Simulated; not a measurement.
Records of electronic-structure calculations.

Simulated STM of In2S2, 2 layers, AA'. The cell holds 8 atoms: 4 S and 4 In. Cell: a = 3.877 Å, b = 3.877 Å, c = 30.283 Å, α = 90.0°, β = 90.0°, γ = 120.0°. Vacuum lies along c. The calculation used plane-wave DFT, PBE-D3(BJ), built-in PAW; Tersoff-Hamann images (and 3 further levels or steps), with cutoff 420 eV, 18×18×1 k-mesh, smearing width 0.05 eV, surface In2S2, 2 layers, AA', biases (-1, -1.5, -2.5, 1, 1.5, 2.5) V, heights (3.5) Å in one of its runs. The filled states, sample bias -1 V, setpoint the mean density at 3.5 Å are corrugation 0.26 Å, highest over S and the filled states, sample bias -1.5 V, setpoint the mean density at 3.5 Å are corrugation 0.38 Å, highest over S. The filled states, sample bias -2.5 V, setpoint the mean density at 3.5 Å are corrugation 0.41 Å, highest over S. The empty states, sample bias +1 V, setpoint the mean density at 3.5 Å are corrugation 0.10 Å, highest over S and the empty states, sample bias +1.5 V, setpoint the mean density at 3.5 Å are corrugation 0.21 Å, highest over S. The empty states, sample bias +2.5 V, setpoint the mean density at 3.5 Å are corrugation 0.18 Å, highest over S. It took 6 runs, 7 min in all on 4 threads of Arm Neoverse V1, shared host (the runs of this entry). The bright spots lie over S in the filled states and over S in the empty states, with corrugations from 0.10 to 0.41 Å. Between 3 and 5 Å the density falls as exp(−2κz) with κ from 1.05 to 1.39 Å⁻¹, so the current drops by a factor of 8.1 to 16 per ångström. The program's warnings: xc potential rough in thin density. Spin-orbit coupling is left out, which matters for the bands of elements this heavy.

```xyz
8
Lattice="3.8769 0.0000 0.0000 -1.9385 3.3575 0.0000 0.0000 0.0000 30.2828" Properties=species:S:1:pos:R:3
S     0.0000    2.2384    8.5000
In    0.0000    0.0000    9.6921
In    0.0000    0.0000   12.4896
S     0.0000    2.2384   13.6742
S     0.0000    0.0000   16.6085
In    0.0000    2.2384   17.7932
In    0.0000    2.2384   20.5907
S     0.0000    0.0000   21.7828
```

[Logs are printed without paths, hosts, clocks, repeated set-up lines and the standing remarks that a program may print on its own settings, such as how far it seeks lower states.]

[Hosts, paths, dates, database ids (printed as entryN), source tags and the programs' standing remarks are cut or masked in the printed files.]
